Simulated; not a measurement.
# Scatterers in a Ag chain started as a zigzag, part 5 of 5

Which defect blocks the current most, and in which spin?

DFT PBE, plane waves, PAW; relaxation of a chain's period (the session's first sound run).

So far, transmission at the energy nearest the Fermi level, one spin: step 5 (transmission between the leads, 14 atoms, defect one Ag replaced by Cd) 1.84; step 8 (the open system, 15 atoms, defect Li placed at the side, top site) 1.92.

## Step 10: The same system on other settings

This step: DFT PBE, plane waves, PAW; transmission of a junction in a chain; changed: output.transmission.e_range = [0, 2], output.transmission.de = 0.1.

System of this step: Ag chain started as a zigzag, one Ag replaced by Cd. The cell holds 14 atoms: 13 Ag and 1 Cd. Its edges and angles: a = 9.000 Å, b = 7.500 Å, c = 19.146 Å, α = 90.0°, β = 90.0°, γ = 90.0°. Regions: held atoms, 12 atoms (12 Ag); free atoms, 2 atoms (1 Cd and 1 Ag). Vacuum lies along a and b. The structure's axis is c.

The atoms of the transmission run (one Ag replaced by Cd) are kept and the input is varied, to see whether the result depends on it. The ELF is not written this time.

Contents of input.yaml:

```yaml
crystal:
  lattice:
    - [9.0, 0.0, 0.0]
    - [0.0, 7.5, 0.0]
    - [0.0, 0.0, 19.1457050376]
  atoms:
    - { symbol: Ag, position: [0.366665248, 0.5, 1.0e-10] }
    - { symbol: Ag, position: [0.633334752, 0.5, 0.0714285711] }
    - { symbol: Ag, position: [0.366665248, 0.5, 0.1428571431] }
    - { symbol: Ag, position: [0.633334752, 0.5, 0.2142857141] }
    - { symbol: Ag, position: [0.366665248, 0.5, 0.2857142861] }
    - { symbol: Ag, position: [0.633334752, 0.5, 0.3571428571] }
    - { symbol: Cd, position: [0.3460565822, 0.5, 0.4286613451] }
    - { symbol: Ag, position: [0.6348716949, 0.5, 0.4988541477] }
    - { symbol: Ag, position: [0.366665248, 0.5, 0.5714285711] }
    - { symbol: Ag, position: [0.633334752, 0.5, 0.6428571431] }
    - { symbol: Ag, position: [0.366665248, 0.5, 0.7142857141] }
    - { symbol: Ag, position: [0.633334752, 0.5, 0.7857142861] }
    - { symbol: Ag, position: [0.366665248, 0.5, 0.8571428571] }
    - { symbol: Ag, position: [0.633334752, 0.5, 0.9285714286] }
kpoints:
  mp_grid: { grid: [1, 1, 7] }
scf:
  occupations: { method: fermi_dirac, width: 0.05 }
hamiltonian:
  xc: pbe
output:
  transmission:
    e_range: [0, 2]
    de: 0.1
    kmesh: [1, 1]
    reduced_basis: true
    leads: [[12, 0]]
  dos: { projected: true, e_range: [-4, 3] }
  write_potential: true
  write_density: true
  volumetric_format: npy
```

The run is started by

```console
> dft run input.yaml --threads 4 --pin off --max-ram 8192MiB --backend cpu --events-out ev --progress --plain --runs-dir out
```

Numbers of over 12 decimals in the logs are rounded to 6 here.

Output:

```text
[...]
Crystal: 14 atoms, lattice volume = 1292.335 Å³
Basis set: ecut = 420 eV, 25317 PW (Γ)
Bands: 161, of which v1, the nominal top of the filled ones, is band 134 counted from 1 (133 counted from 0)
Symmetry: 2 space group operations
[...]
k-points: 4 of 7 (time reversal used)
[...]
SCF iter   1: F=—  HF=-106918.629674 eV  |F-HF|=—  |Δ(HF+E_count)|=         —  Δρ=1.54e-3  dr2=1.36e-1  ethr=1.77e-3  ⟨swp⟩=6.5  Hψ=2530  notcnv=0  defer=31
[...]
SCF iter   9: F=-106918.622741 eV  HF=-106918.622741 eV  |F-HF|=8.79e-9  |Δ(HF+E_count)|=   6.00e-8  Δρ=1.34e-6  dr2=3.41e-8  ethr=3.75e-11  ⟨swp⟩=14.2  Hψ=2242  notcnv=0
SCF 1 converged in 9 iterations: F = -106918.622741 eV  dr2 = 3.41e-8
[...]
transmission: 25 of 150 steps passed
transmission: 50 of 150 steps passed
[...]
transmission: 150 of 150 steps passed
[...]
SCF converged after 9 iterations
Free energy (F): -106918.622741 eV
[...]
Internal energy: -106918.564710 eV  (E = F + TS)
E sigma→0 (E₀):  -106918.593726 eV
Entropy (-TS):   -0.058032 eV (-4.145 meV/atom)
Fermi energy:    -0.294129 eV
[...]
--- Band table (eV) ---
  k-point 0: bands = [... 130 lower, -1.8871, -0.8940, -0.3615, -0.2611, 0.4301, 0.4659, 0.8387, 0.9328, ... 23 higher]
  k-point 1: bands = [... 130 lower, -1.7016, -0.8908, -0.4193, -0.1845, 0.0432, 0.6579, 0.8587, 1.1417, ... 23 higher]
  k-point 2: bands = [... 130 lower, -1.4371, -0.8841, -0.4926, -0.3320, -0.0580, 0.4599, 1.2329, 1.4331, ... 23 higher]
  k-point 3: bands = [... 130 lower, -1.1650, -0.8889, -0.6752, -0.5063, 0.0777, 0.2894, 1.4692, 1.4897, ... 23 higher]
--- Transmission ---
  basis      : 595 plane waves across, 25 finite elements along
  points     : 1, standing for a mesh of 1 x 1
[...]
channels       : 2.000000e0 a spin
    conductance    : none, the energies end too early or step too widely for 300 K: set another output.transmission.e_range or a lower de, or, where they end at an eighth of basis.ecutwfc, a higher one
  junction   : crystal 0 to crystal 0, -0.68 to 15.73 Å
    transmission   : 1.843448e0 a spin
[...]
```

The job ended after 43 s (4 threads of Intel Xeon Platinum 8559C (Emerald Rapids), shared host; peak memory 3.6 GiB).

This step gave:

- energy at zero smearing: -106918.5937 eV
- transmission at the energy nearest the Fermi level, one spin: 1.843
- step of the lead's Hamiltonian: 80.1 meV

The transmission, one spin by energy, zero at the Fermi level:

```csv
energy (eV),"transmission, one spin"
0.000,1.84
0.100,1.85
0.200,1.86
0.300,1.87
0.400,1.88
0.500,1.89
0.600,1.90
0.700,1.92
0.800,1.93
0.900,1.94
1.000,1.95
1.100,1.96
1.200,1.96
1.300,1.97
1.400,1.97
1.500,1.97
1.600,1.96
1.700,1.94
1.800,0.993
1.900,1.95
2.000,2.78
```

The open channels of the lead, one spin by energy, zero at the Fermi level:

```
energy (eV)  open channels of the lead, one spin
      0.000                                    2
      0.100                                    2
      0.200                                    2
      0.300                                    2
      0.400                                    2
      0.500                                    2
      0.600                                    2
      0.700                                    2
      0.800                                    2
      0.900                                    2
      1.000                                    2
      1.100                                    2
      1.200                                    2
      1.300                                    2
      1.400                                    2
      1.500                                    2
      1.600                                    2
      1.700                                    2
      1.800                                    2
      1.900                                    2
      2.000                                    4
```

It took 43 s against 59 s for the run it varies; the program gives no conductance for this window, step and temperature, so that result is lost.

The transmission at the energy nearest the Fermi level, one spin, channels at the energy nearest the Fermi level, one spin and step of the lead's Hamiltonian stay within 0.2 % plus 0.001 of the run it varies.

## Step 11: Outcome

```json
{"conductance of the perfect wire": "2.00 G₀", "conductance, one Ag replaced by Cd": "1.84 G₀", "thermopower, one Ag replaced by Cd": "-0.770 μV/K", "conductance, Li placed at the side, top site": "1.92 G₀", "thermopower, Li placed at the side, top site": "-1.04 μV/K"}
```

The lowest conductance comes with one Ag replaced by Cd (1.84 G₀) and the highest with Li placed at the side, top site (1.92 G₀). With one Ag replaced by Cd, 92 % of the conductance of that run's own lead (2.00 G₀) is left, so it scatters little at the Fermi level. With Li placed at the side, top site, 96 % of the conductance of that run's own lead (2.00 G₀) is left, so it scatters little at the Fermi level. Transport is coherent and elastic here: the atoms are frozen, so scattering by vibrations plays no part. Adsorbates are named by the site where they were placed; the distances after each relaxation show where they ended. In 3 runs the program finds the step of the lead's Hamiltonian too large, so longer leads may change the transmission. The adsorbed Li moved by 1.7 Å in the relaxation, so the site named is where it was put. A cell with an odd number of electrons ran without spin; a level of the scatterer near the Fermi level could split if spin were allowed.

[Logs are printed without paths, hosts, clocks, repeated set-up lines and the standing remarks that a program may print on its own settings, such as how far it seeks lower states.]

[Hosts, paths, dates, database ids (printed as entryN), source tags and the programs' standing remarks are cut or masked in the printed files.]
